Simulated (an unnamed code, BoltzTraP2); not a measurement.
# Strain and the band edges of CsH (invented, NiAs type)

Aim: how do the band edges of CsH (invented, NiAs type) move and split under small strains? The cell was relaxed beforehand at this level; its volume lies 5.7 % over that of the starting entry.

Method: DFT PBEsol, scalar-relativistic, plane waves, PAW, in the unnamed code.

### Step 1. Starting point

It takes space group P6_3/mmc (No. 194, hexagonal). The conventional cell has a = 4.284 Å, b = 4.284 Å, c = 7.686 Å, α = 90.00°, β = 90.00°, γ = 120.00°. Cs has 6 H at 3.13 Å nearest. Nearest to H lie 6 Cs at 3.13 Å. Farther neighbours are not listed.

### Step 2. Tight relaxation

The runs that follow take small differences, which need a base closer to rest than an ordinary relaxation gives.

File input.yaml:

```yaml
crystal:
  lattice:
    - [4.2836901746, 0.0, 0.0]
    - [-2.1418450873, 3.7097845132, 0.0]
    - [0.0, 0.0, 7.685772845]
  atoms:
    - { symbol: Cs, position: [0.0, 0.0, 0.0] }
    - { symbol: Cs, position: [0.0, 0.0, 0.5] }
    - { symbol: H, position: [0.3333333333, 0.6666666667, 0.25] }
    - { symbol: H, position: [0.6666666667, 0.3333333333, 0.75] }
kpoints:
  mp_grid: { grid: [9, 9, 4] }
hamiltonian:
  xc: pbesol
scf:
  occupations: { method: fixed }
output:
  forces: true
  stress: true
  eigenvalues: true
relax:
  adjacent_minimum: "off"
  f_tol: 0.001
  max_steps: 60
  cell: { stress_tol: 0.01 }
```

Started as:

```
dft run input.yaml --threads 2 --pin off --max-ram 5120MiB --backend cpu --events-out ev --progress --plain --runs-dir out
```

Numbers of over 12 decimals in the logs are rounded to 6 here.

Log:

```text
Engine: dft, aarch64-unknown-linux-gnu
Pseudopotentials: kind: paw
Pseudopotential: Cs, paw, valence charge 9, recommended cutoff 420 eV (normal), Cs.paw
Pseudopotential: H, paw, valence charge 1, recommended cutoff 420 eV (normal), H.paw
Functional definition: PBEsol
  exchange = pbesol_x
  correlation = pbesol_c
Crystal: 4 atoms, lattice volume = 122.139 Å³
[...]
F+E_penalty+E_count = -11203.49240637 eV   max|allowed force component| = 3.614e-19 eV/Å   (the final SCF, on the basis selected at the relaxed cell)
  cell:  # Å, volume = 122.1390 Å³
    - [4.283690, 0.0, 0.0]
    - [-2.141845, 3.709785, 0.0]
    - [0.0, 0.0, 7.685772845]
  atoms:
    - { symbol: Cs, position: [0.0, 0.0, 0.0] }
    - { symbol: Cs, position: [0.0, 0.0, 0.5] }
    - { symbol: H, position: [0.333333, 0.666667, 0.25] }
    - { symbol: H, position: [0.666667, 0.333333, 0.750000] }
[key lines of the parts left out:]
SCF converged after 5 iterations
Free energy (F): -11203.492406 eV
Fermi energy:    3.632221 eV
P = ⅓ Tr σ = 0.0021 GPa (0.021 kbar)
```

Run time: 4.3 s. Hardware: 2 threads of Arm Neoverse V2, shared host; peak memory 0.39 GiB; 8.3 s of CPU time.

Little changed from the start: no atom moved by 0.005 Å and no cell edge by 0.1 %.

Numbers from this step:

- free energy: -11203.4924 eV
- pressure: 0.002123 GPa
- energy per atom: -2800.8731 eV
- volume per atom: 30.53 Å³
- VBM k: 0, 0.4444, 0
- CBM k: 0, 0.4444, 0
- gap on the ground-state mesh: 2.156 eV
- direct gap on the ground-state mesh: 2.156 eV

### Step 3. Effective masses

The curvature is taken from levels at small steps around each extremum, in 13 directions and at two step lengths.

input.yaml, the sections that differ from step 2:

```yaml
scf:
  occupations: { method: gaussian, width: 0.01 }
  n_extra_bands: 10
output:
  eigenvalues: true
  eigenstates:
    kpoints:
      - [0.0, -0.5, 0.0]
      - [0.005454164, -0.502727082, 0.0]
      - [0.0, -0.495276556, 0.0]
      - [0.0, -0.5, 0.00978583]
      - [0.003856676, -0.498588359, 0.0]
      - [0.003856676, -0.505268318, 0.0]
      - [0.003856676, -0.501928338, 0.006919627]
      - [0.003856676, -0.501928338, -0.006919627]
      [... 204 more points cut here ...]
checkpoint:
  read: start.run
  write: ck
  compress: false
  write_wavefunctions: false
  write_every: 100000
# crystal, kpoints, hamiltonian: as in step 2
# relax: removed
```

Log:

```text
Warning: checkpoint.read: basis.xc_grid differs: saved 2, current 1 (points along each axis for each point of the dense box; where the key is left out runs that use forces, runs that use the stress, dielectric runs by a finite field, finite-displacement phonons, runs of phonons.displacement_patterns under a GGA or a meta-GGA, phonons by method: dfpt, dielectric runs by the response, runs on support functions, runs on [...]
[...]
--- Band table (eV; the first three rows and the last of 36) ---
  k-point 0: bands = [... 6 lower, -4.1323, -4.0084, 1.8136, 3.5581, 6.1327, 7.1194, 8.5561, 8.5561, ... 6 higher]
  k-point 1: bands = [... 6 lower, -4.1554, -4.1554, 2.0599, 3.2408, 6.5162, 7.3065, 8.6650, 8.6650, ... 6 higher]
  k-point 2: bands = [... 6 lower, -4.2103, -4.2103, 2.6251, 2.6251, 7.1838, 7.1838, 8.9639, 8.9639, ... 6 higher]
  k-point 35: bands = [... 6 lower, -4.5841, -4.5841, 3.0791, 3.0791, 7.0154, 7.0154, 8.9169, 8.9169, ... 6 higher]
[key lines of the parts left out:]
SCF converged after 3 iterations
Free energy (F): -11203.492409 eV
Fermi energy:    4.710196 eV
```

It took 12 s on 2 threads; peak memory 0.49 GiB; 23 s of CPU time.

Numbers from this step:

```yaml
gap: 2.002 eV
least_direct_gap_at_the_extrema: 2.002 eV
```

Principal masses from central differences at 0.008 and 0.03 1/Å; none where several bands meet, where no mass tensor could be fitted or where the gap at the point is too small for a parabola. Band extrema:

```tsv
band	point	k1	k2	k3	valleys in the zone	degeneracy	E - E_VBM (eV)	direct gap there (eV)	m1 (m_e)	m2 (m_e)	m3 (m_e)	DOS mass of one valley (m_e)	conductivity mass (m_e)	non-parabolicity (1/eV)
conduction	M	0	-0.5	0	3	1	2.002	2.002	0.374	0.518	0.662	0.504	0.491	-
conduction	Γ	0	0	0	1	1	2.433	2.575	0.352	0.435	0.435	0.405	0.403	-
valence	M	0	-0.5	0	3	1	0	2.002	0.484	0.621	0.883	0.643	0.624	-
valence	Γ	0	0	0	1	1	-0.1411	2.575	0.449	0.876	0.885	0.703	0.667	-
```

The refined gap is 2.002 eV, 154 meV under the value on the ground-state mesh, which misses an extremum. Spin–orbit coupling is left out, and with these heavy atoms it can move the edges and change the masses.

### Step 4. Strained cell: uniform, +0.5 %

Uniform scaling of the cell gives the volume potentials and the stiffness against it.

The cell differs from the one that the last finished run ended in (a 4.284 → 4.305 Å, b 4.284 → 4.305 Å, c 7.686 → 7.724 Å).

File input.yaml:

```yaml
crystal:
  lattice:
    - [4.3051086255, 0.0, 0.0]
    - [-2.1525543128, 3.7283334357, 0.0]
    - [0.0, 0.0, 7.7242017092]
  atoms:
    - { symbol: Cs, position: [0.0, 0.0, 0.0] }
    - { symbol: Cs, position: [0.0, 0.0, 0.5] }
    - { symbol: H, position: [0.3333333333, 0.6666666667, 0.25] }
    - { symbol: H, position: [0.6666666667, 0.3333333333, 0.75] }
kpoints:
  mp_grid: { grid: [6, 6, 4] }
hamiltonian:
  xc: pbesol
scf:
  occupations: { method: gaussian, width: 0.01 }
  n_extra_bands: 7
output:
  forces: true
  stress: true
  eigenvalues: true
  eigenstates:
    kpoints:
      - [0.5, 0.5, 0.0]
      - [0.0, 0.5, 0.0]
      - [0.5, 0.0, 0.0]
      - [0.0, 0.0, 0.0]
      - [0.5, 0.5, 0.0]
      - [0.0, 0.5, 0.0]
      - [0.5, 0.0, 0.0]
  write_potential: true
  volumetric_format: npy
```

Log:

```text
[...]
Crystal: 4 atoms, lattice volume = 123.980 Å³
Basis set: ecut = 420 eV, 2383 PW (Γ), exchange–correlation on 60×60×108 points (8 copies of the dense FFT grid, shifted against one another)
Bands: 17, of which v1, the nominal top of the filled ones, is band 10 counted from 1 (9 counted from 0)
Symmetry: 24 space group operations
[...]
k-points: 21 of 144
[...]
k-point 0: bands = [... 6 lower, -4.2697, -4.1476, 1.7226, 3.4371, 6.0092, 7.0186, 8.4375, 8.4375, ... 3 higher]
  k-point 1: bands = [... 6 lower, -4.2919, -4.2919, 1.9628, 3.1246, 6.3885, 7.1954, 8.5452, 8.5452, ... 3 higher]
  k-point 2: bands = [... 6 lower, -4.3447, -4.3447, 2.5176, 2.5176, 7.0550, 7.0550, 8.8401, 8.8401, ... 3 higher]
  k-point 20: bands = [... 6 lower, -4.7034, -4.7034, 2.9786, 2.9786, 6.9034, 6.9034, 8.7842, 8.7842, ... 3 higher]
[key lines of the parts left out:]
SCF converged after 6 iterations
Free energy (F): -11203.491490 eV
Fermi energy:    4.592121 eV
P = ⅓ Tr σ = -0.1491 GPa (-1.491 kbar)
```

Run time: 2.5 s. Hardware: 2 threads; peak memory 0.36 GiB.

From the run's Fermi level; bands 1 to 10 are filled. Levels at the listed points:

```tsv
k1	k2	k3	band 8 (eV)	band 9 (eV)	band 10 (eV)	band 11 (eV)	band 12 (eV)	band 13 (eV)
0.5	0.5	0	-8.634	-2.313	-1.015	1.015	2.405	2.828
0	0.5	0	-8.634	-2.313	-1.015	1.015	2.405	2.828
0.5	0	0	-8.634	-2.313	-1.015	1.015	2.405	2.828
0	0	0	-8.74	-2.87	-1.155	1.417	2.426	3.845
0.5	0.5	0	-8.634	-2.313	-1.015	1.015	2.405	2.828
0	0.5	0	-8.634	-2.313	-1.015	1.015	2.405	2.828
0.5	0	0	-8.634	-2.313	-1.015	1.015	2.405	2.828
```

The pressure is -0.15 GPa.

The run ends at a pressure of -0.15 GPa.

### Step 5. Strained cell: uniform, -0.5 %

The same strain reversed: the difference of the two runs gives the linear term.

The cell differs from the one that the last finished run ended in (a 4.305 → 4.262 Å, b 4.305 → 4.262 Å, c 7.724 → 7.647 Å).

Changes to input.yaml since step 4:

```diff
@@ -2,5 +2,5 @@
   lattice:
-    - [4.3051086255, 0.0, 0.0]
-    - [-2.1525543128, 3.7283334357, 0.0]
-    - [0.0, 0.0, 7.7242017092]
+    - [4.2622717238, 0.0, 0.0]
+    - [-2.1311358619, 3.6912355906, 0.0]
+    - [0.0, 0.0, 7.6473439808]
   atoms:
```

Log:

```text
[...]
Crystal: 4 atoms, lattice volume = 120.316 Å³
Basis set: ecut = 420 eV, 2359 PW (Γ), exchange–correlation on 60×60×108 points (8 copies of the dense FFT grid, shifted against one another)
Bands: 17, of which v1, the nominal top of the filled ones, is band 10 counted from 1 (9 counted from 0)
Symmetry: 24 space group operations
[...]
k-points: 21 of 144
[...]
k-point 0: bands = [... 6 lower, -3.9922, -3.8666, 1.9074, 3.6825, 6.2590, 7.2219, 8.6767, 8.6767, ... 3 higher]
  k-point 1: bands = [... 6 lower, -4.0163, -4.0163, 2.1600, 3.3602, 6.6467, 7.4198, 8.7871, 8.7871, ... 3 higher]
  k-point 2: bands = [... 6 lower, -4.0735, -4.0735, 2.7357, 2.7357, 7.3153, 7.3153, 9.0899, 9.0899, ... 3 higher]
  k-point 20: bands = [... 6 lower, -4.4629, -4.4629, 3.1823, 3.1823, 7.1298, 7.1298, 9.0524, 9.0524, ... 3 higher]
[key lines of the parts left out:]
SCF converged after 6 iterations
Free energy (F): -11203.491397 eV
Fermi energy:    4.810349 eV
P = ⅓ Tr σ = 0.1644 GPa (1.644 kbar)
```

Run time: 2 s. Hardware: 2 threads; peak memory 0.36 GiB.

From the run's Fermi level; bands 1 to 10 are filled. Levels at the listed points:

```tsv
k1	k2	k3	band 8 (eV)	band 9 (eV)	band 10 (eV)	band 11 (eV)	band 12 (eV)	band 13 (eV)
0.5	0.5	0	-8.562	-2.373	-0.9857	0.9857	2.403	2.844
0	0.5	0	-8.562	-2.373	-0.9857	0.9857	2.403	2.844
0.5	0	0	-8.562	-2.373	-0.9857	0.9857	2.403	2.844
0	0	0	-8.677	-2.903	-1.128	1.449	2.412	3.866
0.5	0.5	0	-8.562	-2.373	-0.9857	0.9857	2.403	2.844
0	0.5	0	-8.562	-2.373	-0.9857	0.9857	2.403	2.844
0.5	0	0	-8.562	-2.373	-0.9857	0.9857	2.403	2.844
```

The pressure is 0.16 GPa.

The run ends at a pressure of 0.16 GPa.

### Step 6. Strained cell: along x, +0.5 %

A stretch along x gives the potentials and stresses for that axis.

The cell differs from the one that the last finished run ended in (a 4.262 → 4.305 Å, b 4.262 → 4.289 Å, c 7.647 → 7.686 Å).

Changes to input.yaml since step 5:

```diff
@@ -2,5 +2,5 @@
   lattice:
-    - [4.2622717238, 0.0, 0.0]
-    - [-2.1311358619, 3.6912355906, 0.0]
-    - [0.0, 0.0, 7.6473439808]
+    - [4.3051086255, 0.0, 0.0]
+    - [-2.1525543128, 3.7097845132, 0.0]
+    - [0.0, 0.0, 7.685772845]
   atoms:
@@ -32 +32,5 @@
   volumetric_format: npy
+relax:
+  adjacent_minimum: "off"
+  f_tol: 0.002
+  max_steps: 30
```

Log:

```text
[...]
k-point 38: bands = [... 6 lower, -4.5873, -4.5873, 2.9904, 2.9904, 6.8302, 6.8302, 8.6532, 8.6532, ... 3 higher]
--- Relaxed structure (2 steps of the walk, 2 accepted, 0 SCFs on fresh bases) ---
  F+E_penalty+E_count = -11203.49216055 eV   max|allowed force component| = 8.066e-4 eV/Å
  atoms:
    - { symbol: Cs, position: [0, 0, 0] }
    - { symbol: Cs, position: [0, 0, 0.500000] }
    - { symbol: H, position: [0.333805, 0.667610, 0.250000] }
    - { symbol: H, position: [0.666195, 0.332390, 0.750000] }
[key lines of the parts left out:]
SCF converged after 5 iterations
Free energy (F): -11203.492161 eV
Fermi energy:    4.664045 eV
P = ⅓ Tr σ = -0.0427 GPa (-0.427 kbar)
```

The job ended after 5.6 s (2 threads; peak memory 0.4 GiB).

No atom moved by 0.005 Å in the relaxation.

From the run's Fermi level; bands 1 to 10 are filled. Levels at the listed points:

```tsv
k1	k2	k3	band 8 (eV)	band 9 (eV)	band 10 (eV)	band 11 (eV)	band 12 (eV)	band 13 (eV)
0.5	0.5	0	-8.605	-2.335	-1.008	1.005	2.415	2.829
0	0.5	0	-8.604	-2.333	-1.004	1.004	2.408	2.835
0.5	0	0	-8.605	-2.335	-1.008	1.005	2.415	2.829
0	0	0	-8.712	-2.881	-1.146	1.434	2.425	3.818
0.5	0.5	0	-8.605	-2.335	-1.008	1.005	2.415	2.829
0	0.5	0	-8.604	-2.333	-1.004	1.004	2.408	2.835
0.5	0	0	-8.605	-2.335	-1.008	1.005	2.415	2.829
```

### Step 7. Strained cell: along x, -0.5 %

The opposite sign, so that central differences cancel the even orders.

The cell differs from the one that the last finished run ended in (a 4.305 → 4.262 Å, b 4.289 → 4.278 Å, γ 120.1 → 119.9°).

Changes to input.yaml since step 6:

```diff
@@ -2,4 +2,4 @@
   lattice:
-    - [4.3051086255, 0.0, 0.0]
-    - [-2.1525543128, 3.7097845132, 0.0]
+    - [4.2622717238, 0.0, 0.0]
+    - [-2.1311358619, 3.7097845132, 0.0]
     - [0.0, 0.0, 7.685772845]
```

Log:

```text
[...]
Crystal: 4 atoms, lattice volume = 121.528 Å³
Basis set: ecut = 420 eV, 2371 PW (Γ), exchange–correlation on 60×60×108 points (8 copies of the dense FFT grid, shifted against one another)
Bands: 17, of which v1, the nominal top of the filled ones, is band 10 counted from 1 (9 counted from 0)
Symmetry: 8 space group operations
[...]
k-point 38: bands = [... 6 lower, -4.5073, -4.5073, 3.0602, 3.0602, 6.8981, 6.8981, 8.7203, 8.7203, ... 3 higher]
--- Relaxed structure (2 steps of the walk, 2 accepted, 0 SCFs on fresh bases) ---
  F+E_penalty+E_count = -11203.49216137 eV   max|allowed force component| = 7.724e-4 eV/Å
  atoms:
    - { symbol: Cs, position: [0, 0, 0] }
    - { symbol: Cs, position: [0, 0, 0.500000] }
    - { symbol: H, position: [0.332841, 0.665683, 0.250000] }
    - { symbol: H, position: [0.667159, 0.334317, 0.750000] }
[key lines of the parts left out:]
SCF converged after 5 iterations
Free energy (F): -11203.492161 eV
Fermi energy:    4.737522 eV
P = ⅓ Tr σ = 0.0488 GPa (0.488 kbar)
```

Wall time 5.5 s (2 threads); peak memory 0.4 GiB; 11 s of CPU time.

No atom moved by 0.005 Å in the relaxation.

From the run's Fermi level; bands 1 to 10 are filled. Levels at the listed points:

```tsv
k1	k2	k3	band 8 (eV)	band 9 (eV)	band 10 (eV)	band 11 (eV)	band 12 (eV)	band 13 (eV)
0.5	0.5	0	-8.592	-2.352	-0.9951	0.9951	2.392	2.842
0	0.5	0	-8.595	-2.354	-0.9983	0.9964	2.399	2.836
0.5	0	0	-8.592	-2.352	-0.9951	0.9951	2.392	2.842
0	0	0	-8.706	-2.893	-1.138	1.43	2.413	3.835
0.5	0.5	0	-8.592	-2.352	-0.9951	0.9951	2.392	2.842
0	0.5	0	-8.595	-2.354	-0.9983	0.9964	2.399	2.836
0.5	0	0	-8.592	-2.352	-0.9951	0.9951	2.392	2.842
```

[end of part 1 of 2]

[Launcher and loader lines and one remark on files are left out of these logs.]

[Logs are printed without paths, hosts, clocks, repeated set-up lines and the standing remarks that a program may print on its own settings, such as how far it seeks lower states.]

[Hosts, paths, dates, database ids (printed as entryN), source tags and the programs' standing remarks are cut or masked in the printed files.]
